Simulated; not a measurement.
## Simulated STM of Au(110)-(3x1)-Cu surface alloy

Aim: Tersoff-Hamann images and vacuum spectra of Au(110)-(3x1)-Cu surface alloy.

Program: an electronic-structure code. Level of theory: plane-wave DFT, PBE-D3(BJ), built-in PAW, in the first sound run; inputs show where later runs differ. Results are calculated unless marked as measured.

**1. The structure**

The cell holds 15 atoms: 14 Au and 1 Cu. Cell: a = 4.080 Å, b = 8.655 Å, c = 23.070 Å, α = 90.0°, β = 90.0°, γ = 90.0°. Vacuum lies along c.

**2. Relaxation**

The structure is relaxed first, because levels and dipoles at a surface follow the positions of the outer atoms.

File input.yaml:

```yaml
crystal:
  lattice:
    - [4.08, 0.0, 0.0]
    - [0.0, 8.6549870017, 0.0]
    - [0.0, 0.0, 23.0699913345]
  atoms:
    - { symbol: Au, position: [0.0, 0.0, 0.3684440049] }
    - { symbol: Au, position: [0.0, 0.33333333, 0.3684440049] }
    - { symbol: Au, position: [0.0, 0.66666667, 0.3684440049] }
    - { symbol: Au, position: [0.5, 0.16666667, 0.4309710259] }
    - { symbol: Au, position: [0.5, 0.5, 0.4309710259] }
    - { symbol: Au, position: [0.5, 0.83333333, 0.4309710259] }
    - { symbol: Au, position: [0.0, 0.0, 0.493498047] }
    - { symbol: Au, position: [0.0, 0.33333333, 0.493498047] }
    - { symbol: Au, position: [0.0, 0.66666667, 0.493498047] }
    - { symbol: Au, position: [0.5, 0.16666667, 0.556025068] }
    - { symbol: Au, position: [0.5, 0.5, 0.556025068] }
    - { symbol: Au, position: [0.5, 0.83333333, 0.556025068] }
    - { symbol: Au, position: [0.0, 0.0, 0.6185520891] }
    - { symbol: Au, position: [0.0, 0.33333333, 0.6185520891] }
    - { symbol: Cu, position: [0.0, 0.66666667, 0.6315559951] }
kpoints:
  mp_grid: { grid: [7, 4, 1] }
hamiltonian:
  xc: pbe
  dispersion: d3bj
scf:
  occupations: { method: fermi_dirac, width: 0.1 }
  convergence: { dr2_threshold: 1.0e-08 }
efield:
  axis: 3
  dipole_correction: true
  ramp_position: 0.97
  ramp_width: 0.06
relax:
  f_tol: 0.015
  max_steps: 90
  constraints: [{ sites: [0, 1, 2, 3, 4, 5] }]
output:
  write_potential: true
  write_density: true
  volumetric_format: npy
```

Started as:

```sh
dft run input.yaml --threads 4 --pin off --max-ram 12288MiB --backend cpu --events-out ev --progress --plain --runs-dir out
```

Numbers of over 12 decimals in the logs are rounded to 6 here.

What it wrote:

```text
Engine: dft, x86_64-unknown-linux-gnu
Pseudopotentials: kind: paw
Pseudopotential: Au, paw, valence charge 19, recommended cutoff 420 eV (normal), Au.paw
Pseudopotential: Cu, paw, valence charge 19, recommended cutoff 420 eV (normal), Cu.paw
Functional definition: PBE
  parameter kappa = 0.804
  parameter beta = 0.066725
  exchange = pbe_x(kappa = kappa, mu = beta*pi^2/3)
  correlation = pbe_c(beta = beta)
Crystal: 15 atoms, lattice volume = 814.656 Å³
Basis set: ecut = 420 eV, 15869 PW (Γ), exchange–correlation on 60×120×320 points (8 copies of the dense FFT grid, shifted against one another)
Bands: 171, of which v1, the nominal top of the filled ones, is band 143 counted from 1 (142 counted from 0)
Symmetry: 4 space group operations
Space group: Pmm2 (ITA 25), of the structure as read, at distance tolerance 9.3e-5 Å
k-points: 12 of 28
Non-local potential: Au, projectors of the file, l = 0: 3, l = 1: 2, l = 2: 2, l = 3: 1
Non-local potential: Cu, projectors of the file, l = 0: 3, l = 1: 2, l = 2: 3, l = 3: 1
PAW form: soft (Blöchl's): semilocal exchange-correlation on the pseudo side does not see the compensation charge
PAW one-centre angular grid: Au, 590 points (default); XC on 64 Gauss nodes
PAW one-centre angular grid: Cu, 590 points (default); XC on 64 Gauss nodes
Initial density: superposition of atomic densities (neutral atoms: chi_scale 0, normalization atom), corrected by the library's trained network
Initial wavefunctions: pseudopotential atomic-orbital guess
Functional: x = pbe(κ = 0.804, μ = 0.219515), c = pbe(β = 0.066725)
SCF iter   1: F=—  HF=-190717.435730 eV  |F-HF|=—  |Δ(HF+E_count)|=         —  Δρ=2.00e-3  dr2=2.30e-1  ethr=1.77e-3  p=0.032 e·Å  D=7.18e-3 V/Å  ΔV_dip=-0.17 eV  dr2_dipole=5.85e-3  V_vac-E_F(+/−)=4.48/4.65 eV  ⟨swp⟩=7.0  Hψ=8221  notcnv=0  defer=99
efield: sawtooth ramp at fractional position 0.9700 (set: `efield.ramp_position`, or a place that a band, a saddle search or an elastic batch's reference lends), width 0.0600; the density the first Hamiltonian is built on has a dipole p = 0.032 e·Å; the dipole correction subtracts the counter field D = 7.18e-3 V/Å, which shifts the + side's vacuum level by -0.17 eV against the − side's; the planar-averaged density in the ramp window peaks in size at 9.5e-6 e/Å³
preconditioner: auto → LDOS  [metal: Δε(μ)=0.019 eV  Ē_g=8.181 eV  σ=0.100 eV  W_gap=0.05  n_scr=180 (ndim 8)  ℏωp=16.7 eV  f_vac=0.619  D(μ)=4.19/eV (n_scr^D=16)  β→1.0]
SCF iter   2: F=—  HF=-190717.480885 eV  |F-HF|=—  |Δ(HF+E_count)|=   4.52e-2  Δρ=1.94e-3  dr2=1.48e-1  ethr=8.06e-5  p=0.061 e·Å  D=1.36e-2 V/Å  ΔV_dip=-0.31 eV  dr2_dipole=1.23e-3  V_vac-E_F(+/−)=4.75/5.07 eV  ⟨swp⟩=3.0  Hψ=5155  notcnv=0  defer=179
SCF iter   3: F=—  HF=-190717.457391 eV  |F-HF|=—  |Δ(HF+E_count)|=   2.35e-2  Δρ=4.20e-4  dr2=2.18e-3  ethr=5.20e-5  p=0.054 e·Å  D=1.20e-2 V/Å  ΔV_dip=-0.28 eV  dr2_dipole=1.11e-5  V_vac-E_F(+/−)=4.68/4.95 eV  ⟨swp⟩=2.1  Hψ=2790  notcnv=0  defer=179
SCF iter   4: F=—  HF=-190717.457472 eV  |F-HF|=—  |Δ(HF+E_count)|=   8.16e-5  Δρ=3.78e-4  dr2=7.31e-4  ethr=7.65e-7  p=0.054 e·Å  D=1.19e-2 V/Å  ΔV_dip=-0.27 eV  dr2_dipole=2.52e-7  V_vac-E_F(+/−)=4.68/4.95 eV  ⟨swp⟩=2.2  Hψ=3610  notcnv=0  defer=179
SCF iter   5: F=—  HF=-190717.457410 eV  |F-HF|=—  |Δ(HF+E_count)|=   6.24e-5  Δρ=1.90e-4  dr2=1.94e-4  ethr=2.56e-7  p=0.054 e·Å  D=1.20e-2 V/Å  ΔV_dip=-0.28 eV  dr2_dipole=4.08e-7  V_vac-E_F(+/−)=4.68/4.95 eV  ⟨swp⟩=2.4  Hψ=3590  notcnv=0  defer=179
SCF iter   6: F=—  HF=-190717.457412 eV  |F-HF|=—  |Δ(HF+E_count)|=   1.57e-6  Δρ=4.58e-5  dr2=1.34e-5  ethr=6.80e-8  p=0.054 e·Å  D=1.20e-2 V/Å  ΔV_dip=-0.28 eV  dr2_dipole=7.28e-9  V_vac-E_F(+/−)=4.68/4.95 eV  ⟨swp⟩=2.0  Hψ=3397  notcnv=0  defer=179
SCF iter   7: F=—  HF=-190717.457579 eV  |F-HF|=—  |Δ(HF+E_count)|=   1.67e-4  Δρ=9.99e-6  dr2=6.88e-7  ethr=4.70e-9  p=0.054 e·Å  D=1.20e-2 V/Å  ΔV_dip=-0.28 eV  dr2_dipole=1.05e-8  V_vac-E_F(+/−)=4.68/4.96 eV  ⟨swp⟩=2.0  Hψ=3780  notcnv=0  defer=176
SCF iter   8: F=—  HF=-190717.457580 eV  |F-HF|=—  |Δ(HF+E_count)|=   7.89e-7  Δρ=3.04e-6  dr2=1.09e-7  ethr=2.41e-10  p=0.054 e·Å  D=1.20e-2 V/Å  ΔV_dip=-0.28 eV  dr2_dipole=3.32e-11  V_vac-E_F(+/−)=4.68/4.96 eV  ⟨swp⟩=3.0  Hψ=3665  notcnv=0  defer=176
SCF iter   9: F=—  HF=-190717.457580 eV  |F-HF|=—  |Δ(HF+E_count)|=   5.70e-8  Δρ=1.59e-6  dr2=2.02e-8  ethr=3.82e-11  p=0.054 e·Å  D=1.20e-2 V/Å  ΔV_dip=-0.28 eV  dr2_dipole=1.01e-9  V_vac-E_F(+/−)=4.68/4.96 eV  ⟨swp⟩=2.2  Hψ=3088  notcnv=0  defer=176
SCF iter  10: F=-190717.457580 eV  HF=-190717.457580 eV  |F-HF|=1.11e-8  |Δ(HF+E_count)|=   5.24e-9  Δρ=5.53e-7  dr2=2.40e-9  ethr=3.51e-12  p=0.054 e·Å  D=1.20e-2 V/Å  ΔV_dip=-0.28 eV  dr2_dipole=7.52e-12  V_vac-E_F(+/−)=4.68/4.96 eV  ⟨swp⟩=9.1  Hψ=13048  notcnv=0
SCF 1 converged in 10 iterations: F = -190717.457580 eV  dr2 = 2.40e-9
  greatest PAW one-centre occupation: 1.000 electrons in one spin orbital (limit 2), on the Au atom at site 11 (counted from 0), in its partial waves of l = 0
relax step   1: F+E_penalty+E_count = -190717.45757991 eV  Δ(F+E_penalty+E_count) = +0.000e0 eV  max|allowed force component| = 1.395e0 eV/Å  Δτ_max = 0.0000 Å  (10 SCF iters, accepted)
Initial density: handed on by an earlier stage of this run
Initial wavefunctions: those handed on with the density
iter 1 solved again at ethr=1.10e-4 eV; its pass at ethr=3.10e-3 eV (dr2=3.12e-1 eV) is discarded
SCF iter   1: F=—  HF=-190718.054779 eV  |F-HF|=—  |Δ(HF+E_count)|=         —  Δρ=6.97e-3  dr2=3.07e-1  ethr=1.10e-4  p=0.054 e·Å  D=1.20e-2 V/Å  ΔV_dip=-0.28 eV  dr2_dipole=1.49e-2  V_vac-E_F(+/−)=4.67/4.94 eV  ⟨swp⟩=1.9  Hψ=7868  notcnv=0  defer=178
efield: sawtooth ramp at fractional position 0.9700 (set: `efield.ramp_position`, or a place that a band, a saddle search or an elastic batch's reference lends), width 0.0600; the density the first Hamiltonian is built on has a dipole p = 0.054 e·Å; the dipole correction subtracts the counter field D = 1.20e-2 V/Å, which shifts the + side's vacuum level by -0.28 eV against the − side's; the planar-averaged density in the ramp window peaks in size at 1.4e-5 e/Å³
preconditioner: auto → LDOS  [metal: Δε(μ)=0.060 eV  Ē_g=8.251 eV  σ=0.100 eV  W_gap=0.15  n_scr=180 (ndim 8)  ℏωp=16.7 eV  f_vac=0.622  D(μ)=4.42/eV (n_scr^D=16)  β→1.0]
SCF iter   2: F=—  HF=-190718.084821 eV  |F-HF|=—  |Δ(HF+E_count)|=   3.00e-2  Δρ=8.37e-3  dr2=3.49e-1  ethr=1.08e-4  p=0.029 e·Å  D=6.51e-3 V/Å  ΔV_dip=-0.15 eV  dr2_dipole=9.93e-5  V_vac-E_F(+/−)=4.80/4.95 eV  ⟨swp⟩=3.0  Hψ=3788  notcnv=0  defer=178
[...]
SCF 3 converged in 10 iterations: F = -190718.195834 eV  dr2 = 6.17e-10
relax step   3: F+E_penalty+E_count = -190718.19583357 eV  Δ(F+E_penalty+E_count) = -1.823e-1 eV  max|allowed force component| = 4.065e-1 eV/Å  Δτ_max = 0.1950 Å  (10 SCF iters, accepted)
[...]
relax step   4: F+E_penalty+E_count = -190718.23514959 eV  Δ(F+E_penalty+E_count) = -3.932e-2 eV  max|allowed force component| = 9.571e-2 eV/Å  Δτ_max = 0.1480 Å  (10 SCF iters, accepted)
SCF iter   1: F=—  HF=-190718.235884 eV  |F-HF|=—  |Δ(HF+E_count)|=         —  Δρ=2.31e-4  dr2=3.07e-4  ethr=4.53e-6  p=0.032 e·Å  D=7.04e-3 V/Å  ΔV_dip=-0.16 eV  dr2_dipole=2.01e-7  V_vac-E_F(+/−)=4.79/4.95 eV  ⟨swp⟩=2.8  Hψ=3642  notcnv=0  defer=191
efield: sawtooth ramp at fractional position 0.9700 (set: `efield.ramp_position`, or a place that a band, a saddle search or an elastic batch's reference lends), width 0.0600; the density the first Hamiltonian is built on has a dipole p = 0.032 e·Å; the dipole correction subtracts the counter field D = 7.04e-3 V/Å, which shifts the + side's vacuum level by -0.16 eV against the − side's; the planar-averaged density in the ramp window peaks in size at 1.2e-5 e/Å³
preconditioner: auto → LDOS  [metal: Δε(μ)=0.056 eV  Ē_g=8.331 eV  σ=0.100 eV  W_gap=0.14  n_scr=180 (ndim 8)  ℏωp=16.7 eV  f_vac=0.625  D(μ)=4.66/eV (n_scr^D=16)  β→1.0]
SCF iter   2: F=—  HF=-190718.235876 eV  |F-HF|=—  |Δ(HF+E_count)|=   7.84e-6  Δρ=1.49e-4  dr2=3.02e-4  ethr=1.08e-7  p=0.033 e·Å  D=7.24e-3 V/Å  ΔV_dip=-0.17 eV  dr2_dipole=1.97e-5  V_vac-E_F(+/−)=4.79/4.95 eV  ⟨swp⟩=3.0  Hψ=4663  notcnv=0  defer=191
SCF iter   3: F=—  HF=-190718.235829 eV  |F-HF|=—  |Δ(HF+E_count)|=   4.67e-5  Δρ=9.29e-5  dr2=5.29e-5  ethr=1.06e-7  p=0.031 e·Å  D=6.94e-3 V/Å  ΔV_dip=-0.16 eV  dr2_dipole=2.33e-7  V_vac-E_F(+/−)=4.79/4.95 eV  ⟨swp⟩=2.0  Hψ=3578  notcnv=0  defer=191
SCF iter   4: F=—  HF=-190718.235724 eV  |F-HF|=—  |Δ(HF+E_count)|=   1.05e-4  Δρ=4.20e-5  dr2=1.00e-5  ethr=1.86e-8  p=0.032 e·Å  D=7.01e-3 V/Å  ΔV_dip=-0.16 eV  dr2_dipole=1.55e-7  V_vac-E_F(+/−)=4.79/4.95 eV  ⟨swp⟩=2.0  Hψ=3574  notcnv=0  defer=191
SCF iter   5: F=—  HF=-190718.235951 eV  |F-HF|=—  |Δ(HF+E_count)|=   2.27e-4  Δρ=6.94e-6  dr2=3.09e-7  ethr=3.52e-9  p=0.032 e·Å  D=7.02e-3 V/Å  ΔV_dip=-0.16 eV  dr2_dipole=4.91e-9  V_vac-E_F(+/−)=4.79/4.95 eV  ⟨swp⟩=2.5  Hψ=3594  notcnv=0  defer=191
SCF iter   6: F=—  HF=-190718.235951 eV  |F-HF|=—  |Δ(HF+E_count)|=   1.75e-7  Δρ=3.97e-6  dr2=8.12e-8  ethr=1.08e-10  p=0.032 e·Å  D=7.03e-3 V/Å  ΔV_dip=-0.16 eV  dr2_dipole=4.52e-10  V_vac-E_F(+/−)=4.79/4.95 eV  ⟨swp⟩=2.0  Hψ=2879  notcnv=0  defer=191
SCF iter   7: F=-190718.235952 eV  HF=-190718.235952 eV  |F-HF|=5.01e-9  |Δ(HF+E_count)|=   8.50e-8  Δρ=5.60e-7  dr2=1.99e-9  ethr=3.51e-12  p=0.032 e·Å  D=7.03e-3 V/Å  ΔV_dip=-0.16 eV  dr2_dipole=5.10e-12  V_vac-E_F(+/−)=4.79/4.95 eV  ⟨swp⟩=8.0  Hψ=13869  notcnv=0
SCF 5 converged in 7 iterations: F = -190718.235952 eV  dr2 = 1.99e-9
relax step   5: F+E_penalty+E_count = -190718.23595155 eV  Δ(F+E_penalty+E_count) = -8.020e-4 eV  max|allowed force component| = 1.293e-2 eV/Å  Δτ_max = 0.0100 Å  (7 SCF iters, accepted)
NSCF: frozen V_eff on 12 k-points
the search or the solves at the SCF's close seem to have found levels that the self-consistency loop had missed (the run counts 2). By its estimate they hold under 1e-12 electrons; where the run keeps them, the occupations were computed again with them
WARN: The output density's exchange-correlation potential varies sharply where the density is thin. Do not read a vacuum level from v_tot or v_xc, or from such a field of the output density. On a cell that repeats whose density bears no net charge and no dipole along the vacuum's axis use v_es (v_loc + v_h of the components); under efield.dipole_correction with no amplitude use v_es + v_field, which holds any externa [...]
SCF converged after 7 iterations
Free energy (F): -190718.235952 eV
Harris-Foulkes:  -190718.235952 eV  (|F-HF|=5.01e-9)
Internal energy: -190718.084013 eV  (E = F + TS)
E sigma→0 (E₀):  -190718.159983 eV
Entropy (-TS):   -0.151938 eV (-10.129 meV/atom)
Fermi energy:    2.873435 eV
Dipole field:    D = 0.007029 V/Å  (p = 0.031644 e·Å, saw-weighted, corrected)
Work function:   Φ+ = 4.7911 eV   Φ− = 4.9533 eV
Levels:          The Fermi level and band energies are counted from a zero that moves with the ramp; work functions are not
--- Per-component energies (eV) ---
  E_band       = -8126.092028
  E_kinetic    = 8760.217233
  E_local      = -408894.894303  (includes V_loc(G=0)·N_el)
  E_nonlocal   = 1440.603943
  E_hartree    = 200027.524251
  E_xc         = -3270.493415
  E_vxc        = -3952.797881  (∫ρ·V_xc dr)
  E_paw        = -137567.850879  (= ΣΔE_a)
  E_vpaw       = -5534.527807  (= ΣTr[D̂ρ^β])
  E_aug_tail   = 0.020483  (compensation charges beyond the density's cutoff)
  E_efield     = 0.000111  (sawtooth field / dipole correction)
  E_vefield    = 0.236502  (∫n·V_field dr)
  E_ewald      = 148793.338190
  E_disp       = -6.549627  (pairwise vdW)
  E_smearing   = -0.151938  (= −TS)
  E_closure    = 0.000000  (closes the sum)
  Σ components = -190718.235952   (vs F -190718.235952, Δ=0.00e0)
--- Forces (eV/Å), atoms counted from 1 ---
  atom   1  Au     0.00000000    -0.00383069     0.22988120
  atom   2  Au     0.00000000     0.00383069     0.22988120
  atom   3  Au     0.00000000     0.00000000     0.24255875
  atom   4  Au     0.00000000     0.00000000    -0.21378336
  atom   5  Au     0.00000000    -0.00818627    -0.23943771
  atom   6  Au     0.00000000     0.00818627    -0.23943771
  atom   7  Au     0.00000000    -0.00843434    -0.00023928
  atom   8  Au     0.00000000     0.00843434    -0.00023928
  atom   9  Au     0.00000000     0.00000000     0.00895182
  atom  10  Au     0.00000000     0.00000000    -0.00631908
  atom  11  Au     0.00000000     0.01293070    -0.00455720
  atom  12  Au     0.00000000    -0.01293070    -0.00455720
  atom  13  Au     0.00000000     0.00474590     0.00235166
  atom  14  Au     0.00000000    -0.00474590     0.00235166
  atom  15  Cu     0.00000000     0.00000000    -0.00743440
  max |Σ_I F_I| component: 2.90e-5 eV/Å
--- Band table (eV; the first three rows and the last of 12) ---
  k-point 0: bands = [... 139 lower, 1.2786, 1.5208, 1.6088, 2.7743, 2.8329, 3.4081, 5.3912, 5.4882, ... 24 higher]
  k-point 1: bands = [... 139 lower, 1.6482, 1.7338, 1.9355, 2.2248, 3.5471, 3.7879, 4.4719, 4.7379, ... 24 higher]
  k-point 2: bands = [... 139 lower, 1.7922, 1.9142, 2.9295, 2.9337, 3.4075, 3.7732, 3.9896, 4.1277, ... 24 higher]
  k-point 11: bands = [... 139 lower, 1.7237, 1.8116, 2.9786, 2.9863, 3.2785, 3.4753, 3.5408, 3.6930, ... 24 higher]
--- Relaxed structure (5 steps of the walk, 5 accepted, 0 SCFs on fresh bases) ---
  F+E_penalty+E_count = -190718.23595155 eV   max|allowed force component| = 1.293e-2 eV/Å
  atoms:
    - { symbol: Au, position: [0.0, 1.6666666713405221e-9, 0.3684440049] }
    - { symbol: Au, position: [0.0, 0.333333, 0.3684440049] }
    - { symbol: Au, position: [0.0, 0.666667, 0.3684440049] }
    - { symbol: Au, position: [0.5, 0.166667, 0.4309710259] }
    - { symbol: Au, position: [0.5, 0.500000, 0.4309710259] }
    - { symbol: Au, position: [0.5, 0.833333, 0.4309710259] }
    - { symbol: Au, position: [0, -0.000236622, 0.495193] }
    - { symbol: Au, position: [0, 0.333570, 0.495193] }
    - { symbol: Au, position: [0.0, 0.666667, 0.495055] }
    - { symbol: Au, position: [0.5, 0.166667, 0.562743] }
    - { symbol: Au, position: [0.5, 0.504354, 0.565039] }
    - { symbol: Au, position: [0.5, 0.828979, 0.565039] }
    - { symbol: Au, position: [0, -0.0043821, 0.619207] }
    - { symbol: Au, position: [0, 0.337715, 0.619207] }
    - { symbol: Cu, position: [0.0, 0.666667, 0.608390] }
```

Wall time 3.1 min (4 threads of Intel Xeon Platinum 8375C at 2.90GHz (Ice Lake), shared host); peak memory 3.2 GiB.

Step by step:

```
step  energy less that of the first step (eV)  largest force component (eV/Å)
   1                                   0.0000                          1.3954
   2                                  -0.5560                          1.0197
   3                                  -0.7383                          0.4065
   4                                  -0.7776                          0.0957
   5                                  -0.7784                          0.0129
```

Forces are held to the 4 operations that the run works with; a distortion that breaks them can't arise in this run.

The atoms that moved most (Å):

```
atom     dx      dy      dz  length
Cu15  0.000   0.000  -0.534   0.534
Au11  0.000   0.038   0.208   0.211
Au12  0.000  -0.038   0.208   0.211
Au10  0.000   0.000   0.155   0.155
Au14  0.000   0.038   0.015   0.041
Au13  0.000  -0.038   0.015   0.041
 Au8  0.000   0.002   0.039   0.039
 Au7  0.000  -0.002   0.039   0.039
```

Numbers from this step:

```yaml
energy_at_zero_smearing: -190718.1600 eV
work_function_upper_face: 4.791 eV
work_function_lower_face: 4.953 eV
dipole_along_the_normal: 0.03164 e·Å
step_between_the_vacuum_levels: -0.1622 eV
```

The relaxation took 5 steps and lowered the energy by 0.78 eV; the largest force on the free atoms ends at 0.013 eV/Å.

The work function of the upper face is 4.79 eV.

(Continued in part 2 of 3.)

[Logs are printed without paths, hosts, clocks, repeated set-up lines and the standing remarks that a program may print on its own settings, such as how far it seeks lower states.]

[Hosts, paths, dates, database ids (printed as entryN), source tags and the programs' standing remarks are cut or masked in the printed files.]
